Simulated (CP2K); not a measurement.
## Core excitations of methanesulfonic acid

Where do the core excitations of methanesulfonic acid lie (C K edge), and which settings decide that?

Calculated with CP2K 2026.2; linear-response TDDFT with core-valence separation, all-electron GAPW.

Most raw output is cut from this account.

### Step 1. The starting structure

Bond lengths: C1–S2 1.778 Å, S2–O3 1.614 Å, S2–O4 1.443 Å, S2–O5 1.445 Å, C1–H6 1.092 Å, C1–H7 1.092 Å, C1–H8 1.092 Å, O3–H9 0.982 Å. Angles: C1–S2–O3 98.0°, C1–S2–O4 109.7°, C1–S2–O5 109.5°, O3–S2–O4 108.2°, O3–S2–O5 105.8°, O4–S2–O5 122.7°, S2–C1–H6 108.9°, S2–C1–H7 108.0°, S2–C1–H8 108.8°, H6–C1–H7 110.1°, H6–C1–H8 110.9°, H7–C1–H8 110.1°, S2–O3–H9 107.8°.

### Step 2. Relaxing the start structure

The start structure is a rough guess, built from the bonding pattern.

run.inp

```
&GLOBAL
  PROJECT mol
  RUN_TYPE GEO_OPT
  PRINT_LEVEL LOW
  PREFERRED_DIAG_LIBRARY SCALAPACK
&END GLOBAL
&MOTION
  &GEO_OPT
    OPTIMIZER BFGS
    MAX_ITER 60
    MAX_FORCE 6.0E-4
    MAX_DR 6.0E-3
    RMS_DR 3.0E-3
  &END GEO_OPT
&END MOTION
&FORCE_EVAL
  &DFT
    BASIS_SET_FILE_NAME BASIS_MOLOPT_UZH
    POTENTIAL_FILE_NAME POTENTIAL_UZH
    CHARGE 0
    &MGRID
      CUTOFF 320
      REL_CUTOFF 40
    &END MGRID
    &SCF
      EPS_SCF 1.0E-6
      MAX_SCF 60
    &END SCF
    &XC
      &XC_FUNCTIONAL PBE
      &END XC_FUNCTIONAL
    &END XC
  &END DFT
  &SUBSYS
    &CELL
      ABC 11 11 11
      PERIODIC XYZ
    &END CELL
    &TOPOLOGY
      &CENTER_COORDINATES
      &END CENTER_COORDINATES
    &END TOPOLOGY
    &COORD
      C     1.122000   -0.037600   -0.128000
      S    -0.560000    0.445700    0.184500
      O    -1.289700   -0.763900   -0.596500
      O    -0.850800    1.674500   -0.514600
      O    -0.866500    0.251700    1.583200
      H     1.286400   -1.033300    0.287900
      H     1.777600    0.685500    0.361300
      H     1.295800   -0.031200   -1.205600
      H    -1.914900   -1.191400    0.027900
    &END COORD
    &KIND C
      BASIS_SET TZV2P-MOLOPT-PBE-GTH-q4
      POTENTIAL GTH-PBE-q4
    &END KIND
    &KIND S
      BASIS_SET TZV2P-MOLOPT-PBE-GTH-q6
      POTENTIAL GTH-PBE-q6
    &END KIND
    &KIND O
      BASIS_SET TZV2P-MOLOPT-PBE-GTH-q6
      POTENTIAL GTH-PBE-q6
    &END KIND
    &KIND H
      BASIS_SET TZV2P-MOLOPT-PBE-GTH-q1
      POTENTIAL GTH-PBE-q1
    &END KIND
  &END SUBSYS
&END FORCE_EVAL
```

Launch:

```bash
$ OMP_NUM_THREADS=2 cp2k.psmp -i run.inp -o run.out
```

The job ended after 3.4 min (2 threads of Arm Neoverse V2, shared host; peak memory 0.75 GiB; 5.6 min of CPU time).

The optimisation converged. Bond lengths (Å): C1–S2 1.782, S2–O3 1.626, S2–O4 1.438, S2–O5 1.446, C–H 1.095, O–H 0.978.

### Step 3. C K edge, PBEh(45%), aug-cc-pVDZ

One atom of each bonding pattern is excited: C1 (bonded to S and 3 H).

run.inp

```
&GLOBAL
  PROJECT mol
  RUN_TYPE ENERGY
  PRINT_LEVEL LOW
  PREFERRED_DIAG_LIBRARY SCALAPACK
&END GLOBAL
&FORCE_EVAL
  &DFT
    BASIS_SET_FILE_NAME EMSL_BASIS_SETS
    POTENTIAL_FILE_NAME POTENTIAL
    AUTO_BASIS RI_XAS MEDIUM
    CHARGE 0
    &MGRID
      CUTOFF 300
      REL_CUTOFF 50
      NGRIDS 5
    &END MGRID
    &QS
      METHOD GAPW
    &END QS
    &POISSON
      PERIODIC NONE
      PSOLVER WAVELET
    &END POISSON
    &SCF
      SCF_GUESS ATOMIC
      EPS_SCF 1.0E-07
      MAX_SCF 60
    &END SCF
    &XC
      &XC_FUNCTIONAL
        &HYB_GGA_XC_PBEH
          _BETA 0.45
        &END HYB_GGA_XC_PBEH
      &END XC_FUNCTIONAL
      &HF
        FRACTION 0.45
        &MEMORY
          MAX_MEMORY 3600
        &END MEMORY
      &END HF
    &END XC
    &XAS_TDP
      &DONOR_STATES
        DEFINE_EXCITED BY_INDEX
        ATOM_LIST 1
        STATE_TYPES 1s
        N_SEARCH 9
        LOCALIZE
      &END DONOR_STATES
      TAMM_DANCOFF T
      N_EXCITED 30
      GRID C 150 200
      &KERNEL
        RI_REGION 3
        &XC_FUNCTIONAL
          &HYB_GGA_XC_PBEH
            _BETA 0.45
          &END HYB_GGA_XC_PBEH
        &END XC_FUNCTIONAL
        &EXACT_EXCHANGE
          FRACTION 0.45
        &END EXACT_EXCHANGE
      &END KERNEL
    &END XAS_TDP
    &LOCALIZE
    &END LOCALIZE
  &END DFT
  &SUBSYS
    &CELL
      ABC 12 12 12
      PERIODIC NONE
    &END CELL
    &TOPOLOGY
      &CENTER_COORDINATES
      &END CENTER_COORDINATES
    &END TOPOLOGY
    &COORD
      C     1.113741   -0.039577   -0.101404
      S    -0.578796    0.453008    0.160758
      O    -1.373681   -0.711862   -0.648086
      O    -0.820030    1.677823   -0.553162
      O    -0.912222    0.302480    1.559749
      H     1.278807   -1.016076    0.365647
      H     1.742341    0.723787    0.371774
      H     1.303161   -0.076948   -1.179397
      H    -1.753321   -1.312636    0.024120
    &END COORD
    &KIND C
      BASIS_SET aug-cc-pVDZ
      POTENTIAL ALL
    &END KIND
    &KIND S
      BASIS_SET aug-cc-pVDZ
      POTENTIAL ALL
    &END KIND
    &KIND O
      BASIS_SET aug-cc-pVDZ
      POTENTIAL ALL
    &END KIND
    &KIND H
      BASIS_SET aug-cc-pVDZ
      POTENTIAL ALL
    &END KIND
  &END SUBSYS
&END FORCE_EVAL
```

Elapsed: 46 s, on 2 threads; peak memory 1.5 GiB.

155 basis functions. The leading line of an atom is its first one with 35 % of the strongest within 2.5 eV of its lowest line over the strength cut. The first lines with a strength over 0.0015, states within 0.01 eV together:

```
                    atom  energy (eV)  states  strength, one atom
C1 (bonded to S and 3 H)       284.53       1              0.0475
                               285.51       1              0.0211
                               285.60       1              0.0248
                               286.16       1              0.0041
                               286.60       1              0.0075
                               287.55       1              0.0062
                               287.78       1              0.0032
```

On this uncorrected scale the thresholds (GW2X ionisation energy less its shift, from the run below) lie at C1 287.5 eV; lines above them are discretised continuum.

Broadened with Gaussians of full width 0.5 eV, alike atoms added (oscillator strength per eV; rows of zeros left out):

```
E (eV)    sum
284.00  0.004
284.25  0.038
284.50  0.088
284.75  0.054
285.00  0.013
285.25  0.032
285.50  0.081
285.75  0.058
286.00  0.017
286.25  0.011
286.50  0.015
286.75  0.011
287.00  0.003
287.25  0.006
287.50  0.015
287.75  0.017
288.00  0.015
288.25  0.034
288.50  0.056
288.75  0.031
289.00  0.008
289.25  0.003
289.50  0.001
289.75  0.001
290.00  0.001
290.25  0.001
290.50  0.001
290.75  0.001
291.00  0.001
291.25  0.004
291.50  0.009
291.75  0.007
292.00  0.002
292.25  0.001
292.50  0.002
292.75  0.009
293.00  0.025
293.25  0.035
293.50  0.025
293.75  0.011
```

### Step 4. GW2X correction, C K edge

Changed: GW2X switched on. The orbitals of the earlier run with this functional and basis are copied in, so most of the SCF is skipped.

Changes to run.inp since step 3:

```diff
@@ -25,3 +25,3 @@
     &SCF
-      SCF_GUESS ATOMIC
+      SCF_GUESS RESTART
       EPS_SCF 1.0E-07
@@ -64,2 +64,4 @@
       &END KERNEL
+      &GW2X
+      &END GW2X
     &END XAS_TDP
```

The job ended after 18 s (2 threads; peak memory 1.5 GiB; 29 s of CPU time).

The closing ENERGY line (-662.257 Ha) differs from the SCF total energy (-663.966 Ha); it is printed after the GW2X step and isn't used here.

Against PBEh(45%) in aug-cc-pVDZ, the leading line moves by +6.22 eV, to 290.75 eV.

```
atom  GW2X shift (eV)  core ionisation energy (eV)  leading line (eV)  term value (eV)
  C1             6.22                       293.70             290.75             2.95
```

### Step 5. Another functional, C K edge

Changed: functional from PBEh(45%) to BHandHLYP.

Changes to run.inp since step 3:

```diff
@@ -31,8 +31,7 @@
       &XC_FUNCTIONAL
-        &HYB_GGA_XC_PBEH
-          _BETA 0.45
-        &END HYB_GGA_XC_PBEH
+        &HYB_GGA_XC_BHANDHLYP
+        &END HYB_GGA_XC_BHANDHLYP
       &END XC_FUNCTIONAL
       &HF
-        FRACTION 0.45
+        FRACTION 0.5
         &MEMORY
@@ -56,8 +55,7 @@
         &XC_FUNCTIONAL
-          &HYB_GGA_XC_PBEH
-            _BETA 0.45
-          &END HYB_GGA_XC_PBEH
+          &HYB_GGA_XC_BHANDHLYP
+          &END HYB_GGA_XC_BHANDHLYP
         &END XC_FUNCTIONAL
         &EXACT_EXCHANGE
-          FRACTION 0.45
+          FRACTION 0.5
         &END EXACT_EXCHANGE
```

Elapsed: 48 s, on 2 threads; peak memory 1.5 GiB.

Against PBEh(45%) in aug-cc-pVDZ, the leading line moves by +2.05 eV, to 286.58 eV; the strength of C1's goes from 0.0475 to 0.0517. The next line of C1 over the strength cut lies 0.43 eV higher, against 0.98.

### Step 6. Another basis, C K edge

Changed: basis from aug-cc-pVDZ to pc-1.

Changes to run.inp since step 3:

```diff
@@ -89,3 +89,3 @@
     &KIND C
-      BASIS_SET aug-cc-pVDZ
+      BASIS_SET pc-1
       POTENTIAL ALL
@@ -93,3 +93,3 @@
     &KIND S
-      BASIS_SET aug-cc-pVDZ
+      BASIS_SET pc-1
       POTENTIAL ALL
@@ -97,3 +97,3 @@
     &KIND O
-      BASIS_SET aug-cc-pVDZ
+      BASIS_SET pc-1
       POTENTIAL ALL
@@ -101,3 +101,3 @@
     &KIND H
-      BASIS_SET aug-cc-pVDZ
+      BASIS_SET pc-1
       POTENTIAL ALL
```

It took 31 s on 2 threads; peak memory 1.1 GiB; 46 s of CPU time.

Against PBEh(45%) in aug-cc-pVDZ, the leading line moves by -0.27 eV, to 284.26 eV; the strength of C1's goes from 0.0475 to 0.0535.

```
                    atom  energy (eV)  states  strength, one atom
C1 (bonded to S and 3 H)       284.26       1              0.0535
                               285.20       1              0.0027
                               285.45       1              0.0250
                               285.60       1              0.0331
```

### Step 7. A changed run, C K edge

In this try the input is made faulty on purpose, to show what that does.

Changes to run.inp since step 3:

```diff
@@ -25,3 +25,3 @@
     &SCF
-      SCF_GUESS ATOMIC
+      SCF_GUESS RESTART
       EPS_SCF 1.0E-07
@@ -51,3 +51,3 @@
       TAMM_DANCOFF T
-      N_EXCITED 30
+      N_EXCITED 2
       GRID C 150 200
```

Wall time 16 s (2 threads); peak memory 1.5 GiB.

The input has a fault: far too few excited states. Against PBEh(45%) in aug-cc-pVDZ, the leading lines stay where they were.

```
                    atom  energy (eV)  states  strength, one atom
C1 (bonded to S and 3 H)       284.53       1              0.0475
```

### Step 8. The C K edge level by level

```
           level  exact exchange (%)  C1 (eV)
       PBEh(45%)                  45   284.53
       BHandHLYP                  50   286.58
PBEh(45%) + GW2X                  45   290.75
```

Leading lines.

### Step 9. Summary of results

```yaml
c_1s_ionisation_energy_pbeh_45_gw2x: C1 293.70 eV
c_k_edge_leading_lines_pbeh_45_gw2x: C1 290.75 eV
```

In words: At the C K edge the leading line of C1 moves from 284.5 eV (PBEh(45%)) to 286.6 eV (BHandHLYP); with GW2X it lies at 290.8 eV (PBEh(45%)). Lines are vertical, at one geometry, with no vibrational structure. GW2X ionisation energies and lines can be off by 1 to 2 eV either way, and a good line position may hide errors that cancel. These values hold no scalar relativity, about 0.1 eV for C 1s. Rydberg lines, and the discretised continuum above threshold, depend on the basis and the box.

[Logs are printed without paths, hosts, clocks, repeated set-up lines and the standing remarks that a program may print on its own settings, such as how far it seeks lower states.]

[Hosts, paths, dates, database ids (printed as entryN), source tags and the programs' standing remarks are cut or masked in the printed files.]
